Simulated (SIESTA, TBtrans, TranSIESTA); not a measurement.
## 3 atomic layers of Ge(001) between CoSi2(001) leads (relaxed at zero bias, lead layers held): electron transport

Which level of theory is enough for the transmission of 3 atomic layers of Ge(001) between CoSi2(001) leads (relaxed at zero bias, lead layers held)? The current runs along the third cell vector; the first and last atoms are layers of the leads.

Calculated with SIESTA 5.4.2, TranSIESTA 5.4.2 and TBtrans 5.4.2; PBE, numerical atomic orbitals (DZP), PseudoDojo norm-conserving files converted to PSML; other levels are named step by step, in the first sound run; inputs show where later runs differ.

## 1. Set-up

The cell holds 41 atoms: 12 Co, 26 Si and 3 Ge. Cell: a = 3.818 Å, b = 3.818 Å, c = 38.342 Å, α = 90.0°, β = 90.0°, γ = 90.0°. Regions: left electrode layer, 12 atoms (4 Co and 8 Si); scattering region, 17 atoms (4 Co, 10 Si and 3 Ge); right electrode layer, 12 atoms (4 Co and 8 Si). The structure's axis is c.

## 2. Relaxation with the leads held

The cell was put together by a script, and a conductance hangs on how the channel binds, so the channel relaxes first, in a cell of fixed length. The input lists the atoms that are held; the electrode layers are among them, since they must match the electrode run.

RELAX.fdf reads:

```
SystemLabel RELAX
NumberOfAtoms 41
NumberOfSpecies 3
%block ChemicalSpeciesLabel
  1 27 Co
  2 14 Si
  3 32 Ge
%endblock ChemicalSpeciesLabel
LatticeConstant 1.0 Ang
%block LatticeVectors
  3.818377 0.000000 0.000000
  0.000000 3.818377 0.000000
  0.000000 0.000000 38.342000
%endblock LatticeVectors
AtomicCoordinatesFormat Ang
%block AtomicCoordinatesAndAtomicSpecies
  0.000000 0.000000 0.675000 1
  1.909188 0.000000 2.025000 2
  0.000000 1.909188 2.025000 2
  1.909188 1.909188 3.375000 1
  1.909188 0.000000 4.725000 2
  0.000000 1.909188 4.725000 2
  0.000000 0.000000 6.075000 1
  1.909188 0.000000 7.425000 2
  0.000000 1.909188 7.425000 2
  1.909188 1.909188 8.775000 1
  1.909188 0.000000 10.125000 2
  0.000000 1.909188 10.125000 2
  0.000000 0.000000 11.475000 1
  1.909188 0.000000 12.825000 2
  0.000000 1.909188 12.825000 2
  1.909188 1.909188 14.175000 1
  1.909188 0.000000 15.525000 2
  0.000000 1.909188 15.525000 2
  0.000000 0.000000 16.975000 3
  1.909188 0.000000 18.496000 3
  1.909188 1.909188 20.017000 3
  1.909188 0.000000 21.467000 2
  0.000000 1.909188 21.467000 2
  0.000000 0.000000 22.817000 1
  1.909188 0.000000 24.167000 2
  0.000000 1.909188 24.167000 2
  1.909188 1.909188 25.517000 1
  1.909188 0.000000 26.867000 2
  0.000000 1.909188 26.867000 2
  0.000000 0.000000 28.217000 1
  1.909188 0.000000 29.567000 2
  0.000000 1.909188 29.567000 2
  1.909188 1.909188 30.917000 1
  1.909188 0.000000 32.267000 2
  0.000000 1.909188 32.267000 2
  0.000000 0.000000 33.617000 1
  1.909188 0.000000 34.967000 2
  0.000000 1.909188 34.967000 2
  1.909188 1.909188 36.317000 1
  1.909188 0.000000 37.667000 2
  0.000000 1.909188 37.667000 2
%endblock AtomicCoordinatesAndAtomicSpecies
XC.Functional GGA
XC.Authors PBE
PAO.BasisSize DZP
PAO.EnergyShift 0.01 Ry
PAO.SplitNorm 0.15
Mesh.Cutoff 250 Ry
ElectronicTemperature 800 K
Spin non-polarized
MaxSCFIterations 70
SCF.MustConverge true
SCF.DM.Tolerance 0.001
SCF.H.Tolerance 0.01 eV
SCF.Mixer.Method Pulay
SCF.Mixer.Weight 0.05
SCF.Mixer.History 10
WriteMullikenPop 1
%block kgrid.MonkhorstPack
  5 0 0 0.0
  0 5 0 0.0
  0 0 1 0.0
%endblock kgrid.MonkhorstPack
Diag.ParallelOverK true
MD.TypeOfRun Broyden
MD.Steps 16
MD.MaxForceTol 0.08 eV/Ang
MD.MaxDispl 0.15 Ang
Geometry.Must.Converge false
WriteForces true
WriteMDXmol true
%block Geometry.Constraints
  atom [1 -- 12]
  atom [30 -- 41]
%endblock Geometry.Constraints
```

The run is started by

```sh
$ OMP_NUM_THREADS=1 mpirun -n 4 siesta RELAX.fdf > relax.out
```

The program printed:

```text
[set-up: chosen lines alone; mixer, timer, moment and ruler lines and repeats of a warning are left out throughout]
                           *  WELCOME TO SIESTA  *
reinit: Reading from file RELAX.fdf
reinit: System Label: RELAX
Semicore shell(s) with  8 electrons included in the valence for Co
Semicore shell(s) with 10 electrons included in the valence for Ge
%block PAO.Basis                 # Define Basis set
# WARNING: This information might be incomplete!
Co                    5                    # Species label, number of l-shells
 n=3   0   1                         # n, l, Nzeta
   2.290
   1.000
 n=4   0   2                         # n, l, Nzeta
   6.393      4.640
   1.000      1.000
 n=3   1   1                         # n, l, Nzeta
   2.537
   1.000
 n=4   1   1                         # n, l, Nzeta
   6.393
   1.000
 n=3   2   2                         # n, l, Nzeta
   3.921      2.439
   1.000      1.000
Si                    2                    # Species label, number of l-shells
 n=3   0   2                         # n, l, Nzeta
   5.392      3.847
   1.000      1.000
 n=3   1   2 P   1                   # n, l, Nzeta, Polarization, NzetaPol
   6.844      4.952
   1.000      1.000
Ge                    4                    # Species label, number of l-shells
 n=4   0   2                         # n, l, Nzeta
   5.264      3.748
   1.000      1.000
 n=4   1   2                         # n, l, Nzeta
   6.996      5.083
   1.000      1.000
 n=3   2   1                         # n, l, Nzeta
   2.782
   1.000
 n=4   2   1                         # n, l, Nzeta
   6.996
   1.000
%endblock PAO.Basis
siesta: System type = bulk
initatomlists: Number of atoms, orbitals, and projectors:     41   620   738
redata: Spin configuration                          = none
redata: Mesh Cutoff                                 =   250.0000 Ry
redata: Max. number of SCF Iter                     =       70
Total number of electrons:   350.000000
siesta: k-grid: Number of k-points = 13
  [ 1 -- 12 ]
  [ 30 -- 41 ]
                        Begin Broyden opt. move =      0
Attempting to read DM from file... Failed...
InitMesh: MESH = 40 x 40 x 384 = 614400
InitMesh: Mesh cutoff (required, used) =   250.000   277.214 Ry
[...]
iscf     Eharris(eV)        E_KS(eV)     FreeEng(eV)     dDmax    Ef(eV) dHmax(eV)
   scf:    1   -59463.928192   -60041.211937   -60041.596901  1.624149 -3.505334 39.805251
   scf:    2   -60222.501824   -60165.489275   -60165.772678  0.231658 -3.962605 47.970172
   scf:    3   -60097.840005   -60172.527989   -60172.772111  0.108179 -4.105306 43.119317
   scf:    4   -60258.558905   -60224.606715   -60224.837653  0.060066 -4.309397 21.691855
   scf:    5   -60254.746178   -60245.712230   -60245.919681  0.047929 -4.514834 11.644127
   scf:    6   -60249.954321   -60249.424454   -60249.639203  0.027471 -4.586614  1.821857
   scf:    7   -60249.075358   -60249.371305   -60249.586400  0.007052 -4.588691  3.589550
   scf:    8   -60249.726101   -60249.626671   -60249.842174  0.010244 -4.591760  1.370932
   scf:    9   -60250.225137   -60249.952064   -60250.168852  0.030929 -4.590891  1.150360
   scf:   10   -60250.414328   -60250.193816   -60250.414102  0.032944 -4.588989  0.584128
   scf:   11   -60250.337048   -60250.268095   -60250.489857  0.014040 -4.588357  0.421626
   scf:   12   -60250.413475   -60250.348908   -60250.573697  0.025441 -4.587370  0.306797
[... 154 or more further cycles, with the geometry moves between them ...]
   scf:    1   -60231.801152   -60245.043917   -60245.260792  0.028590 -4.586525 18.740152
   scf:    2   733746.857199   203929.082755   203928.812297  6.667750 -4.222573**********
   scf:    3   -60797.035485   -60250.618821   -60250.858193  6.666738 -4.586440  5.837711
   scf:    4   -60251.158950   -60251.329729   -60251.566384  0.012805 -4.584856  3.850879
   scf:    5   -60251.415120   -60251.439977   -60251.672287  0.004632 -4.587571  3.115523
   scf:    6   -60251.670592   -60251.628426   -60251.864352  0.004334 -4.585236  0.643405
   scf:    7   -60251.638888   -60251.635897   -60251.872138  0.001081 -4.584893  0.264090
   scf:    8   -60251.638474   -60251.637798   -60251.873888  0.000529 -4.584536  0.066999
   scf:    9   -60251.637789   -60251.637980   -60251.873975  0.000374 -4.584432  0.121510
   scf:   10   -60251.637797   -60251.638113   -60251.874227  0.000319 -4.584274  0.038503
   scf:   11   -60251.638245   -60251.638185   -60251.874257  0.000080 -4.584301  0.017748
   scf:   12   -60251.638244   -60251.638221   -60251.874271  0.000164 -4.584370  0.007957
SCF Convergence by DM+H criterion
max |DM_out - DM_in|         :     0.0001644006
max |H_out - H_in|      (eV) :     0.0079568213
SCF cycle converged after 12 iterations
[...]
siesta: E_KS(eV) =           -60251.6382
[...]
Max    0.057946    constrained
[...]
outcoor: Relaxed atomic coordinates (Ang):
[...]
siesta: Final energy (eV):
siesta:  Band Struct. =   -9747.984127
siesta:       Kinetic =   28803.829069
siesta:       Hartree =   22609.184702
siesta:         Edftu =       0.000000
siesta:       Eso     =       0.000000
siesta:    Ext. field =       0.000000
siesta:         Exch. =  -11412.949669
siesta:         Corr. =    -666.063244
siesta:     Bulk bias =       0.000000
siesta:   Exch.-corr. =  -12079.012914
siesta:  Ion-electron =  -74504.286554
siesta:       Ion-ion =  -25081.352523
siesta:       Ekinion =       0.000000
siesta: D3 dispersion =       0.000000
siesta:         Total =  -60251.638221
siesta:         Fermi =      -4.584370
[...]
WARNING: BASIS_ENTHALPY and BASIS_HARRIS_ENTHALPY files are deprecated. They will be removed in future releases.
[...]
Job completed
Job completed
```

The job ended after 23 min (4 MPI ranks of Arm Neoverse V1, shared host; peak memory 1.7 GiB).

Step by step:

```csv
step,energy less that of the first step (eV)
1,0.0000
2,-0.5167
3,-0.8519
5,-1.0302
6,-1.1254
7,-1.1199
8,-1.1436
10,-1.2622
11,-1.2697
12,-1.2723
```

The atoms that moved most (Å):

```csv
atom,dx,dy,dz,length
Si22,0.000,0.000,0.394,0.394
Si17,0.000,0.000,-0.372,0.372
Si23,0.000,0.000,0.234,0.234
Si18,0.000,0.000,-0.220,0.220
Si25,0.000,0.000,0.211,0.211
Si26,0.000,0.000,0.186,0.186
Si14,0.000,0.000,-0.169,0.169
Co24,0.000,0.000,0.153,0.153
```

This step gave:

- free energy: -60251.8743 eV
- Fermi energy: -4.584 eV
- orbitals: 620
- largest force component on a free atom: 0.05795 eV/Å
- geometry steps: 13

The path lists 10 of the run's 13 geometries, picked evenly, with step numbers rebuilt afterwards that can be off by one. From the first geometry to the last the energy changes by -1.27 eV.

## 3. The electrode

This step: PBE, numerical atomic orbitals (DZP), PseudoDojo norm-conserving files converted to PSML; periodic bulk run (SIESTA 5.4.2).

System of this step: principal layer of the lead. It takes space group Fm-3m (No. 225, cubic). The conventional cell has a = 5.400 Å, b = 5.400 Å, c = 5.400 Å, α = 90.00°, β = 90.00°, γ = 90.00°. Nearest to Co lie 8 Si at 2.34 Å. Si has 4 Co at 2.34 Å nearest. Farther neighbours are not listed.

The half-infinite leads enter through self-energies, which come from the Hamiltonian of one bulk principal layer. This run also gives the lead's Fermi level, to which the junction is matched.

ELEC.fdf reads:

```
SystemLabel ELEC
NumberOfAtoms 12
NumberOfSpecies 3
%block ChemicalSpeciesLabel
  1 27 Co
  2 14 Si
  3 32 Ge
%endblock ChemicalSpeciesLabel
LatticeConstant 1.0 Ang
%block LatticeVectors
  3.818377 0.000000 0.000000
  0.000000 3.818377 0.000000
  0.000000 0.000000 10.800000
%endblock LatticeVectors
AtomicCoordinatesFormat Ang
%block AtomicCoordinatesAndAtomicSpecies
  0.000000 0.000000 0.675000 1
  1.909188 0.000000 2.025000 2
  0.000000 1.909188 2.025000 2
  1.909188 1.909188 3.375000 1
  1.909188 0.000000 4.725000 2
  0.000000 1.909188 4.725000 2
  0.000000 0.000000 6.075000 1
  1.909188 0.000000 7.425000 2
  0.000000 1.909188 7.425000 2
  1.909188 1.909188 8.775000 1
  1.909188 0.000000 10.125000 2
  0.000000 1.909188 10.125000 2
%endblock AtomicCoordinatesAndAtomicSpecies
XC.Functional GGA
XC.Authors PBE
PAO.BasisSize DZP
PAO.EnergyShift 0.01 Ry
PAO.SplitNorm 0.15
Mesh.Cutoff 300 Ry
ElectronicTemperature 300 K
Spin non-polarized
MaxSCFIterations 200
SCF.MustConverge true
SCF.DM.Tolerance 0.0001
SCF.H.Tolerance 0.001 eV
SCF.Mixer.Method Pulay
SCF.Mixer.Weight 0.05
SCF.Mixer.History 10
WriteMullikenPop 1
%block kgrid.MonkhorstPack
  8 0 0 0.0
  0 8 0 0.0
  0 0 10 0.0
%endblock kgrid.MonkhorstPack
Diag.ParallelOverK true
TS.HS.Save true
TS.DE.Save true
```

The run is started by

```sh
$ OMP_NUM_THREADS=1 mpirun -n 4 siesta ELEC.fdf > dzp.lead.out
```

The program printed:

```text
[set-up: chosen lines alone; mixer, timer, moment and ruler lines and repeats of a warning are left out throughout]
                           *  WELCOME TO SIESTA  *
reinit: Reading from file ELEC.fdf
reinit: System Label: ELEC
Semicore shell(s) with  8 electrons included in the valence for Co
Semicore shell(s) with 10 electrons included in the valence for Ge
%block PAO.Basis                 # Define Basis set
# WARNING: This information might be incomplete!
Co                    5                    # Species label, number of l-shells
 n=3   0   1                         # n, l, Nzeta
   2.290
   1.000
 n=4   0   2                         # n, l, Nzeta
   6.393      4.640
   1.000      1.000
 n=3   1   1                         # n, l, Nzeta
   2.537
   1.000
 n=4   1   1                         # n, l, Nzeta
   6.393
   1.000
 n=3   2   2                         # n, l, Nzeta
   3.921      2.439
   1.000      1.000
Si                    2                    # Species label, number of l-shells
 n=3   0   2                         # n, l, Nzeta
   5.392      3.847
   1.000      1.000
 n=3   1   2 P   1                   # n, l, Nzeta, Polarization, NzetaPol
   6.844      4.952
   1.000      1.000
Ge                    4                    # Species label, number of l-shells
 n=4   0   2                         # n, l, Nzeta
   5.264      3.748
   1.000      1.000
 n=4   1   2                         # n, l, Nzeta
   6.996      5.083
   1.000      1.000
 n=3   2   1                         # n, l, Nzeta
   2.782
   1.000
 n=4   2   1                         # n, l, Nzeta
   6.996
   1.000
%endblock PAO.Basis
siesta: System type = bulk
initatomlists: Number of atoms, orbitals, and projectors:     12   180   216
redata: Spin configuration                          = none
redata: Mesh Cutoff                                 =   300.0000 Ry
redata: Max. number of SCF Iter                     =      200
Total number of electrons:   100.000000
siesta: k-grid: Number of k-points = 360
Attempting to read DM from file... Failed...
InitMesh: MESH = 40 x 40 x 120 = 192000
InitMesh: Mesh cutoff (required, used) =   300.000   303.294 Ry
[...]
iscf     Eharris(eV)        E_KS(eV)     FreeEng(eV)     dDmax    Ef(eV) dHmax(eV)
   scf:    1   -17336.804356   -17513.898288   -17513.916211  1.617248 -3.523756 27.320898
   scf:    2   -17588.648639   -17556.135312   -17556.146834  0.121658 -4.101057 16.352059
   scf:    3   -17581.732503   -17578.272632   -17578.281596  0.139563 -4.805330  1.008269
   scf:    4   -17577.541704   -17578.135657   -17578.142839  0.069193 -4.886123  1.768895
   scf:    5   -17578.685868   -17578.592527   -17578.602638  0.065020 -4.789365  0.022102
   scf:    6   -17578.592077   -17578.592330   -17578.602472  0.000176 -4.788233  0.047811
   scf:    7   -17578.592452   -17578.592639   -17578.602754  0.002239 -4.790715  0.028105
   scf:    8   -17578.591873   -17578.592463   -17578.602660  0.000478 -4.787688  0.042551
mix: Pulay -- inversion failed, > SVD [rank/size] 4 / 7
   scf:    9   -17578.592739   -17578.592683   -17578.602829  0.000303 -4.789594  0.002075
   scf:   10   -17578.592682   -17578.592683   -17578.602830  0.000012 -4.789561  0.001275
   scf:   11   -17578.592683   -17578.592683   -17578.602830  0.000005 -4.789559  0.001184
   scf:   12   -17578.592685   -17578.592684   -17578.602829  0.000011 -4.789621  0.002478
   scf:   13   -17578.592679   -17578.592681   -17578.602830  0.000047 -4.789510  0.000225
SCF Convergence by DM+H criterion
max |DM_out - DM_in|         :     0.0000471355
max |H_out - H_in|      (eV) :     0.0002252074
SCF cycle converged after 13 iterations
[...]
siesta: E_KS(eV) =           -17578.5927
[...]
Max    0.000006    constrained
[...]
siesta: Final energy (eV):
siesta:  Band Struct. =   -2894.542474
siesta:       Kinetic =    7741.752893
siesta:       Hartree =    6488.303099
siesta:         Edftu =       0.000000
siesta:       Eso     =       0.000000
siesta:    Ext. field =       0.000000
siesta:         Exch. =   -3214.535446
siesta:         Corr. =    -186.558356
siesta:     Bulk bias =       0.000000
siesta:   Exch.-corr. =   -3401.093802
siesta:  Ion-electron =  -20954.145158
siesta:       Ion-ion =   -7453.409713
siesta:       Ekinion =       0.000000
siesta: D3 dispersion =       0.000000
siesta:         Total =  -17578.592681
siesta:         Fermi =      -4.789510
[...]
WARNING: BASIS_ENTHALPY and BASIS_HARRIS_ENTHALPY files are deprecated. They will be removed in future releases.
[...]
Mulliken Atomic Populations:
Atom #   charge [q] valence [e]  Species
     1     0.385471   16.614529  Co
     2    -0.192736    4.192736  Si
     3    -0.192736    4.192736  Si
     4     0.385471   16.614529  Co
     5    -0.192736    4.192736  Si
     6    -0.192736    4.192736  Si
     7     0.385471   16.614529  Co
     8    -0.192736    4.192736  Si
     9    -0.192736    4.192736  Si
    10     0.385471   16.614529  Co
    11    -0.192736    4.192736  Si
    12    -0.192735    4.192735  Si
--------------------
 Total    -0.000000
[...]
Job completed
Job completed
```

The job ended after 57 s (4 MPI ranks; peak memory 0.94 GiB).

This step gave:

- free energy: -17578.6028 eV
- Fermi energy: -4.790 eV
- orbitals: 180
- largest coupling past the next principal layer: 0 eV

SIESTA lists orbital radii in bohr. The longest on the lead's atoms, 6.84 bohr, is 3.62 Å, so two such orbitals overlap up to 7.24 Å; the nearest atoms of layers two apart are 12.30 Å apart. The projectors of the pseudopotentials let the Hamiltonian reach a little farther than the overlap.

A principal layer may touch only the next one. The stored Hamiltonian has no element past the next layer.

(Part 1 of 4 ends here.)

[Logs are printed without paths, hosts, clocks, repeated set-up lines and the standing remarks that a program may print on its own settings, such as how far it seeks lower states.]

[Hosts, paths, dates, database ids (printed as entryN), source tags and the programs' standing remarks are cut or masked in the printed files.]

[The hand estimate by Mott's formula is printed only where it lies within 25 % of the full integral.]
